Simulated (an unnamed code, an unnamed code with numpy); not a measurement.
# KLiI2 (invented, alpha-NaFeO2 type): hot electrons and the phonons, part 2 of 3

Wanted: frequencies and pressure of KLiI2 (invented, alpha-NaFeO2 type) with hot electrons and cold ions. The cell was relaxed beforehand at this level; its volume lies 2.8 % over that of the starting entry.

unnamed code; DFT PBE, scalar-relativistic, plane waves, PAW.

So far. Step 5 (Self-consistent run, smearing width 0.3 eV, width 0.3 …): Against step 3 (now smearing width 0.3 eV and width 0.3 eV), the free energy moves by -0.1 meV an atom and the gap on the ground-state mesh stays at 3.80 eV. The relaxed cell has a = 4.600, c = 23.552 Å (conventional setting).

### 6. Phonons, smearing width 0.3 eV, width 0.3 eV

Against step 4, at the same geometry, the smearing width changes.

The input, input.yaml:

```yaml
crystal:
  lattice:
    - [2.2998734228, 1.3278325398, 7.8507079173]
    - [-2.2998734228, 1.3278325398, 7.8507079173]
    - [0.0, -2.6556650795, 7.8507079173]
  atoms:
    - { symbol: Li, position: [1.0, 0.0, 0.0] }
    - { symbol: K, position: [0.5, 0.5, 0.5] }
    - { symbol: I, position: [0.2639020716, 0.2639020716, 0.2639020716] }
    - { symbol: I, position: [0.7360979284, 0.7360979284, 0.7360979284] }
kpoints:
  mp_grid: { grid: [9, 9, 9] }
hamiltonian:
  xc: pbe
scf:
  occupations: { method: fermi_dirac, width: 0.3 }
  n_extra_bands: 10
output:
  eigenvalues: true
phonons:
  method: dfpt
```

Command:

```sh
> dft run input.yaml --threads 4 --pin off --max-ram 8192MiB --backend cpu --events-out ev --progress --plain --runs-dir out
```

Numbers of over 12 decimals in the logs are rounded to 6 here.

What it wrote:

```text
[...]
Crystal: 4 atoms, lattice volume = 143.849 Å³
Basis set: ecut = 420 eV, 2811 PW (Γ), exchange–correlation on 120×120×120 points (8 copies of the dense FFT grid, shifted against one another)
Bands: 33, of which v1, the nominal top of the filled ones, is band 23 counted from 1 (22 counted from 0)
Symmetry: 12 space group operations
k-points: 205 of 729 (irreducible under 2 space group operations, time reversal used)
[...]
k-point 1: bands = [... 19 lower, 2.5820, 2.7033, 2.9004, 2.9349, 7.0818, 8.1737, 9.2512, 9.4375, ... 6 higher]
  k-point 2: bands = [... 19 lower, 2.1907, 2.4131, 2.7951, 2.8747, 7.7666, 8.4976, 9.0413, 9.5861, ... 6 higher]
  k-point 204: bands = [... 19 lower, 2.5843, 2.6538, 2.7494, 2.8535, 8.0039, 8.2571, 8.5039, 9.4354, ... 6 higher]
[...]
ASR residual: 5.369e-5 → 0.000e0 eV/Å²; symmetrization residual: 4.050e-6 eV/Å²
  ASR residual per site (eV/Å²): 4.22e-6 3.21e-5 5.37e-5 5.37e-5
[...]
[key lines of the parts left out:]
SCF converged after 9 iterations
Free energy (F): -16773.549046 eV
Fermi energy:    5.381728 eV
```

Run time: 4.7 min. Hardware: 4 threads of Arm Neoverse V2, shared host; peak memory 3.4 GiB.

Against step 4 (now smearing width 0.3 eV and width 0.3 eV), the free energy moves by -0.1 meV an atom and the gap on the ground-state mesh stays at 3.80 eV.

### 7. Self-consistent run, smearing width 0.7 eV, width 0.7 eV

The geometry of step 5 again, with the smearing width changed.

Changes to input.yaml since step 6:

```diff
@@ -15,7 +15,8 @@
 scf:
-  occupations: { method: fermi_dirac, width: 0.3 }
+  occupations: { method: fermi_dirac, width: 0.7 }
   n_extra_bands: 10
 output:
+  forces: true
+  stress: true
   eigenvalues: true
-phonons:
-  method: dfpt
+  populations: true
```

What it wrote:

```text
[...]
Crystal: 4 atoms, lattice volume = 143.849 Å³
Basis set: ecut = 420 eV, 2811 PW (Γ), FFT grids on a1−a3, a2−a3, a3, exchange–correlation on 64×64×120 points (8 copies of the dense FFT grid, shifted against one another)
Bands: 33, of which v1, the nominal top of the filled ones, is band 23 counted from 1 (22 counted from 0)
Symmetry: 12 space group operations
[...]
k-point 2: bands = [... 19 lower, 2.1418, 2.3607, 2.7465, 2.8208, 7.7325, 8.4671, 9.0194, 9.5630, ... 6 higher]
  k-point 84: bands = [... 19 lower, 2.5331, 2.5996, 2.6968, 2.8001, 7.9663, 8.2202, 8.4787, 9.4125, ... 6 higher]
--- Löwdin populations: 4 sites ---
  site symbol       q [e]
     0     Li      2.3909
     1      K      8.3263
     2      I     17.5494
     3      I     17.5494
  spilling = 0.004002 (of n_electrons = 46.000000)
[key lines of the parts left out:]
SCF converged after 7 iterations
Free energy (F): -16773.706885 eV
Fermi energy:    5.485707 eV
P = ⅓ Tr σ = 0.2607 GPa (2.607 kbar)
```

It took 5.8 s on 4 threads; peak memory 0.7 GiB.

Against step 5 (now smearing width 0.7 eV and width 0.7 eV), the free energy moves by -39.5 meV an atom, the gap on the ground-state mesh goes from 3.80 to 3.82 eV and the pressure goes from 0.00 to 0.26 GPa.

### 8. The series

This step: DFT PBE, scalar-relativistic, plane waves, PAW (unnamed code with numpy post-processing).

At the cell of the ground state; adiabatic phonons, no LO-TO term. Series, by row:

| Fermi-Dirac width x as an electron temperature (eV) | electron temperature (K) | pressure change (GPa) | gap between the band sets (eV) | Fermi level - valence top (eV) | largest force component (eV/Å) | highest Γ mode (cm⁻¹) | lowest optical Γ mode (cm⁻¹) | lowest mode off Γ (cm⁻¹) |
| --- | --- | --- | --- | --- | --- | --- | --- | --- |
| 0.05 | 580 | -0.001 | 3.798 | 1.996 | 4.00e-4 | 212.6 | 45.8 | - |
| 0.3 | 3481 | 0.001 | 3.798 | 2.428 | 9.00e-4 | 212.3 | 45.7 | - |
| 0.7 | 8123 | 0.266 | 3.819 | 2.587 | 0.0464 | - | - | - |

### 9. Phonons, smearing width 0.7 eV, width 0.7 eV

A run of this session that gave no result, listed at the end.

This step: DFT PBE, scalar-relativistic, plane waves, PAW (unnamed code).

Changes to input.yaml since step 7:

```diff
@@ -18,5 +18,4 @@
 output:
-  forces: true
-  stress: true
   eigenvalues: true
-  populations: true
+phonons:
+  method: dfpt
```

What it wrote:

```text
scf.n_extra_bands = 10 over 23 filled bands (N_el = 46.0): the run solves 33 bands
Engine: dft, aarch64-unknown-linux-gnu
Pseudopotentials: kind: paw
Pseudopotential: Li, paw, valence charge 3, recommended cutoff 420 eV (normal), Li.paw
Pseudopotential: K, paw, valence charge 9, recommended cutoff 420 eV (normal), K.paw
Pseudopotential: I, paw, valence charge 17, recommended cutoff 420 eV (normal), I.paw
Functional definition: PBE
  parameter kappa = 0.804
  parameter beta = 0.066725
  exchange = pbe_x(kappa = kappa, mu = beta*pi^2/3)
  correlation = pbe_c(beta = beta)
Crystal: 4 atoms, lattice volume = 143.849 Å³
Basis set: ecut = 420 eV, 2811 PW (Γ), exchange–correlation on 120×120×120 points (8 copies of the dense FFT grid, shifted against one another)
Bands: 33, of which v1, the nominal top of the filled ones, is band 23 counted from 1 (22 counted from 0)
Symmetry: 12 space group operations
k-points: 205 of 729 (irreducible under 2 space group operations, time reversal used)
Non-local potential: Li, projectors of the file, l = 0: 3, l = 1: 2, l = 2: 1
Non-local potential: K, projectors of the file, l = 0: 3, l = 1: 2, l = 2: 2
Non-local potential: I, projectors of the file, l = 0: 2, l = 1: 2, l = 2: 2, l = 3: 2
PAW form: soft (Blöchl's): semilocal exchange-correlation on the pseudo side does not see the compensation charge
PAW one-centre angular grid: Li, 110 points (default); XC on 64 Gauss nodes
PAW one-centre angular grid: K, 110 points (default); XC on 64 Gauss nodes
PAW one-centre angular grid: I, 590 points (default); XC on 64 Gauss nodes
Initial density: superposition of atomic densities (neutral atoms: chi_scale 0, normalization atom), corrected by the library's trained network
Initial wavefunctions: pseudopotential atomic-orbital guess
Functional: x = pbe(κ = 0.804, μ = 0.219515), c = pbe(β = 0.066725)
SCF iter   1: F=—  HF=-16773.709221 eV  |F-HF|=—  |Δ(HF+E_count)|=         —  Δρ=1.35e-3  dr2=7.36e-3  ethr=1.77e-3  ⟨swp⟩=9.2  Hψ=34574  notcnv=0
preconditioner: auto → Resta (q_TF=auto, 2.256 Å⁻¹)  ε∞=2.3  [insulator: Δε(μ)=3.797 eV  Ē_g=12.968 eV  σ=0.700 eV  W_gap=0.83  n_scr=28 (ndim 8)  ℏωp=14.5 eV  f_vac=0.075  D(μ)=0.32/eV (n_scr^D=0)  ε∞_Penn≈2.3]
SCF iter   2: F=—  HF=-16773.706862 eV  |F-HF|=—  |Δ(HF+E_count)|=   2.36e-3  Δρ=7.64e-4  dr2=2.43e-3  ethr=1.60e-5  ⟨swp⟩=2.5  Hψ=14443  notcnv=0
SCF iter   3: F=—  HF=-16773.706971 eV  |F-HF|=—  |Δ(HF+E_count)|=   1.09e-4  Δρ=3.93e-4  dr2=3.74e-4  ethr=5.29e-6  ⟨swp⟩=2.8  Hψ=13342  notcnv=0
SCF iter   4: F=—  HF=-16773.706796 eV  |F-HF|=—  |Δ(HF+E_count)|=   1.75e-4  Δρ=1.69e-4  dr2=5.11e-5  ethr=8.12e-7  ⟨swp⟩=2.7  Hψ=12063  notcnv=0
SCF iter   5: F=—  HF=-16773.706813 eV  |F-HF|=—  |Δ(HF+E_count)|=   1.71e-5  Δρ=4.12e-5  dr2=5.20e-6  ethr=1.11e-7  ⟨swp⟩=2.0  Hψ=13315  notcnv=0
SCF iter   6: F=—  HF=-16773.706811 eV  |F-HF|=—  |Δ(HF+E_count)|=   1.63e-6  Δρ=1.69e-5  dr2=1.05e-6  ethr=1.13e-8  ⟨swp⟩=3.0  Hψ=15168  notcnv=0
SCF iter   7: F=—  HF=-16773.706885 eV  |F-HF|=—  |Δ(HF+E_count)|=   7.38e-5  Δρ=2.35e-6  dr2=1.41e-8  ethr=2.29e-9  ⟨swp⟩=2.0  Hψ=13190  notcnv=0
SCF iter   8: F=—  HF=-16773.706885 eV  |F-HF|=—  |Δ(HF+E_count)|=   4.68e-8  Δρ=7.13e-7  dr2=1.22e-9  ethr=3.08e-11  ⟨swp⟩=3.8  Hψ=17772  notcnv=0
SCF iter   9: F=—  HF=-16773.706885 eV  |F-HF|=—  |Δ(HF+E_count)|=  9.53e-10  Δρ=3.21e-7  dr2=2.55e-10  ethr=2.65e-12  ⟨swp⟩=2.1  Hψ=11218  notcnv=0
SCF iter  10: F=-16773.706885 eV  HF=-16773.706885 eV  |F-HF|=7.28e-12  |Δ(HF+E_count)|=  1.46e-10  Δρ=1.92e-8  dr2=5.32e-13  ethr=1.00e-12  ⟨swp⟩=5.0  Hψ=34061  notcnv=0
WARN: the bands leave out some 1.564e-4 electrons a cell, over the threshold 1e-5 (by scf.eigensolver.empty_state_threshold): the first level above them, at 11.7280 eV, would hold 2.680e-4 of 2 at k-index 171, k = (0.3333, 0.4444, 0.3333) — raise scf.n_extra_bands (try 43 bands in all)
SCF 1 converged in 10 iterations: F = -16773.706885 eV  dr2 = 5.32e-13
[...]
Step failed. What follows is not a result of the run: it is the report of the last solve that finished, which converged after 10 SCF iterations.
Free energy (F): -16773.706885 eV
Harris-Foulkes:  -16773.706885 eV  (|F-HF|=7.28e-12)
Internal energy: -16772.880642 eV  (E = F + TS)
E sigma→0 (E₀):  -16773.293763 eV
Entropy (-TS):   -0.826243 eV (-206.561 meV/atom)
Fermi energy:    5.485660 eV
--- Per-component energies (eV) ---
  E_band       = -1001.951016
  E_kinetic    = 652.869436
  E_local      = -5010.796136  (includes V_loc(G=0)·N_el)
  E_nonlocal   = -201.222747
  E_hartree    = 2434.924684
  E_xc         = -401.841720
  E_vxc        = -435.673502  (∫ρ·V_xc dr)
  E_paw        = -10436.609342  (= ΣΔE_a)
  E_vpaw       = -876.977414  (= ΣTr[D̂ρ^β])
  E_aug_tail   = -0.000023  (compensation charges beyond the density's cutoff)
  E_ewald      = -3810.204794
  E_smearing   = -0.826243  (= −TS)
  E_closure    = 0.000000  (closes the sum)
  Σ components = -16773.706885   (vs F -16773.706885, Δ=0.00e0)
--- Band table (eV; the first three rows and the last of 205) ---
  k-point 0: bands = [... 19 lower, 2.6048, 2.8725, 2.8988, 2.8988, 6.7178, 7.8509, 9.1192, 9.7129, ... 6 higher]
  k-point 1: bands = [... 19 lower, 2.5288, 2.6506, 2.8506, 2.8803, 7.0467, 8.1376, 9.2360, 9.4147, ... 6 higher]
  k-point 2: bands = [... 19 lower, 2.1418, 2.3607, 2.7465, 2.8208, 7.7323, 8.4670, 9.0193, 9.5630, ... 6 higher]
  k-point 204: bands = [... 19 lower, 2.5331, 2.5995, 2.6968, 2.8001, 7.9662, 8.2202, 8.4786, 9.4124, ... 6 higher]
End of that report.
Error: the smearing window of the DFPT response is not contained in the computed bands: every one of the 33 bands at (channel 0, k = (0, 0, 0); k in fractional coordinates), the highest at 11.9307 eV, sits below the window's edge ε_F + 10σ = 12.4857 eV — raise `scf.n_extra_bands` so the smearing tail is resolved (the edge, from the smearing's own ε_F + 10σ on, is sized on the computed levels, and can lie further out once there are more). An automatic count can also stay short for want of memory
```

Elapsed: 14 s, on 4 threads; peak memory 1.1 GiB.

The run ended with an error after its SCF cycle had converged; no result of it is taken.

### 10. Dispersion with thermal carriers, carrier screening no

A run of this session that gave no result, listed at the end.

input.yaml, the sections that differ from step 9:

```yaml
kpoints:
  mp_grid: { grid: [10, 10, 10] }
scf:
  occupations: { method: fermi_dirac, width: 0.2 }
  n_extra_bands: 10
phonons:
  method: dfpt
  qmesh: [2, 2, 2]
  temperatures: { t_max: 1000, t_step: 50 }
  qpath:
    path:
      - [[0.0, 0.0, 0.0], [0.5, 0.5, 0.5], [0.81426215, 0.18573785, 0.5]]
      - [[0.5, -0.18573785, 0.18573785], [0.5, 0.0, 0.0], [0.0, 0.0, 0.0], [0.34286893, -0.34286893, 0.0]]
      - [[0.65713107, 0.0, 0.34286893], [0.5, 0.0, 0.5], [0.0, 0.0, 0.0]]
    npoints: 10
# crystal, hamiltonian, output: as in step 9
```

What it wrote:

```text
Warning: phonons: the dynamical matrix that this run interpolates holds no multipole term above the dipole-dipole one, and a site of this crystal is no centre of inversion, so its interpolated transverse optical and acoustic branches and sound speeds can stay off near Gamma, and the density of states and the thermodynamics with them. What a run solves at a wave vector of phonons.qpoints, Gamma apart, where the deck admits one, is free of this, and under fd what a larger phonons.supercell samples
scf.n_extra_bands = 10 over 23 filled bands (N_el = 46.0): the run solves 33 bands
Engine: dft, aarch64-unknown-linux-gnu
Pseudopotentials: kind: paw
Pseudopotential: Li, paw, valence charge 3, recommended cutoff 420 eV (normal), Li.paw
Pseudopotential: K, paw, valence charge 9, recommended cutoff 420 eV (normal), K.paw
Pseudopotential: I, paw, valence charge 17, recommended cutoff 420 eV (normal), I.paw
Functional definition: PBE
  parameter kappa = 0.804
  parameter beta = 0.066725
  exchange = pbe_x(kappa = kappa, mu = beta*pi^2/3)
  correlation = pbe_c(beta = beta)
Crystal: 4 atoms, lattice volume = 143.849 Å³
Basis set: ecut = 420 eV, 2811 PW (Γ), exchange–correlation on 120×120×120 points (8 copies of the dense FFT grid, shifted against one another)
Bands: 33, of which v1, the nominal top of the filled ones, is band 23 counted from 1 (22 counted from 0)
Symmetry: 12 space group operations
k-points: 116 of 1000
Non-local potential: Li, projectors of the file, l = 0: 3, l = 1: 2, l = 2: 1
Non-local potential: K, projectors of the file, l = 0: 3, l = 1: 2, l = 2: 2
Non-local potential: I, projectors of the file, l = 0: 2, l = 1: 2, l = 2: 2, l = 3: 2
PAW form: soft (Blöchl's): semilocal exchange-correlation on the pseudo side does not see the compensation charge
PAW one-centre angular grid: Li, 110 points (default); XC on 64 Gauss nodes
PAW one-centre angular grid: K, 110 points (default); XC on 64 Gauss nodes
PAW one-centre angular grid: I, 590 points (default); XC on 64 Gauss nodes
Initial density: superposition of atomic densities (neutral atoms: chi_scale 0, normalization atom), corrected by the library's trained network
Initial wavefunctions: pseudopotential atomic-orbital guess
Functional: x = pbe(κ = 0.804, μ = 0.219515), c = pbe(β = 0.066725)
SCF iter   1: F=—  HF=-16773.549420 eV  |F-HF|=—  |Δ(HF+E_count)|=         —  Δρ=3.90e-4  dr2=5.67e-4  ethr=1.77e-3  ⟨swp⟩=9.3  Hψ=20602  notcnv=0
preconditioner: auto → Resta (q_TF=auto, 2.256 Å⁻¹)  ε∞=2.3  [insulator: Δε(μ)=3.797 eV  Ē_g=12.968 eV  σ=0.200 eV  W_gap=1.00  n_scr=28 (ndim 8)  ℏωp=14.5 eV  f_vac=0.075  D(μ)=0.00/eV (n_scr^D=0)  ε∞_Penn≈2.3]
SCF iter   2: F=—  HF=-16773.548633 eV  |F-HF|=—  |Δ(HF+E_count)|=   7.87e-4  Δρ=3.51e-4  dr2=3.58e-4  ethr=1.23e-6  ⟨swp⟩=3.1  Hψ=8022  notcnv=0
SCF iter   3: F=—  HF=-16773.548557 eV  |F-HF|=—  |Δ(HF+E_count)|=   7.57e-5  Δρ=1.66e-4  dr2=7.57e-5  ethr=7.78e-7  ⟨swp⟩=2.5  Hψ=5600  notcnv=0
SCF iter   4: F=—  HF=-16773.548580 eV  |F-HF|=—  |Δ(HF+E_count)|=   2.32e-5  Δρ=4.33e-5  dr2=4.89e-6  ethr=1.64e-7  ⟨swp⟩=2.8  Hψ=5878  notcnv=0
SCF iter   5: F=—  HF=-16773.548580 eV  |F-HF|=—  |Δ(HF+E_count)|=   4.01e-8  Δρ=1.67e-5  dr2=6.90e-7  ethr=1.06e-8  ⟨swp⟩=2.0  Hψ=4865  notcnv=0
SCF iter   6: F=—  HF=-16773.548663 eV  |F-HF|=—  |Δ(HF+E_count)|=   8.28e-5  Δρ=2.00e-6  dr2=6.55e-9  ethr=1.50e-9  ⟨swp⟩=2.0  Hψ=6368  notcnv=0
SCF iter   7: F=—  HF=-16773.548663 eV  |F-HF|=—  |Δ(HF+E_count)|=   5.59e-9  Δρ=9.00e-7  dr2=2.06e-9  ethr=1.42e-11  ⟨swp⟩=2.0  Hψ=6376  notcnv=0
SCF iter   8: F=—  HF=-16773.548663 eV  |F-HF|=—  |Δ(HF+E_count)|=  3.60e-10  Δρ=2.48e-7  dr2=2.17e-10  ethr=4.47e-12  ⟨swp⟩=2.0  Hψ=6368  notcnv=0
SCF iter   9: F=—  HF=-16773.548663 eV  |F-HF|=—  |Δ(HF+E_count)|=  1.09e-11  Δρ=8.34e-8  dr2=1.40e-11  ethr=1.00e-12  ⟨swp⟩=3.0  Hψ=6151  notcnv=0
SCF iter  10: F=-16773.548663 eV  HF=-16773.548663 eV  |F-HF|=3.64e-12  |Δ(HF+E_count)|=  3.64e-12  Δρ=1.05e-8  dr2=2.42e-13  ethr=1.00e-12  ⟨swp⟩=7.2  Hψ=17901  notcnv=0
SCF 1 converged in 10 iterations: F = -16773.548663 eV  dr2 = 2.42e-13
[...]
eigensolver tolerance schedule: the retry pair's looser diagonalisation over-reported the residual by 850949.36 of it (diagonalisation noise at an unbounded share of the residual, at the tolerance the schedule requests for it); recorded, not acted on — ethr = c·dr2/N_el stays at c = 1.0e-1
[...]
SCF 2 converged in 6 iterations: F = -16773.548663 eV  dr2 = 2.14e-12
k-points: 282 of 1000 (irreducible under 2 space group operations, time reversal used)
[...]
eigensolver tolerance schedule: the retry pair's looser diagonalisation over-reported the residual by 50072.68 of it (diagonalisation noise at an unbounded share of the residual, at the tolerance the schedule requests for it); recorded, not acted on — ethr = c·dr2/N_el stays at c = 1.0e-1
[...]
SCF 3 converged in 4 iterations: F = -16773.548658 eV  dr2 = 4.37e-11
NSCF: frozen V_eff on 5 k-points
DFPT response loops at Γ: preconditioner auto → Resta (q_TF=auto, 2.256 Å⁻¹)  ε∞=4.0 (no band partly filled); β = 1.00, the filter's whole step (`scf.mixing.beta` (0.50) is not read by the response loops at its default; to damp them type it under 1.00, their step now; it binds the ground state too); Broyden in place of MSR1
NSCF: frozen V_eff on 116 k-points
NSCF: frozen V_eff on 282 k-points
DFPT response loops at q = (0, 0, 0) (fractional): preconditioner auto → Kerker (q_TF=auto, 2.256 Å⁻¹) (partly filled bands, converged f_vac=0.074); β = 1.00, the filter's whole step (`scf.mixing.beta` (0.50) is not read by the response loops under this deck's `scf.mixing.preconditioner`; to damp them name `kerker` or `kerker_dos`, under which they read `scf.mixing.beta`, and type it under 1.00, their step now; both keys bind the ground state too); Broyden in place of MSR1
NSCF: frozen V_eff on 564 k-points
DFPT response loops at q = (0, 0, -0.5) (fractional): mixed as the last ones told, above
NSCF: frozen V_eff on 1008 k-points
DFPT response loops at q = (0, -0.5, -0.5) (fractional): mixed as the last ones told, above
```

It took 23 min on 4 threads; peak memory 4.6 GiB.

The run was cut off at the time limit after its SCF cycle had converged; no result of it is taken.

The program's message: “Warning: rende”

(Continued in part 3 of 3.)

[Launcher and loader lines and one remark on files are left out of these logs.]

[Logs are printed without paths, hosts, clocks, repeated set-up lines and the standing remarks that a program may print on its own settings, such as how far it seeks lower states.]

[Hosts, paths, dates, database ids (printed as entryN), source tags and the programs' standing remarks are cut or masked in the printed files.]
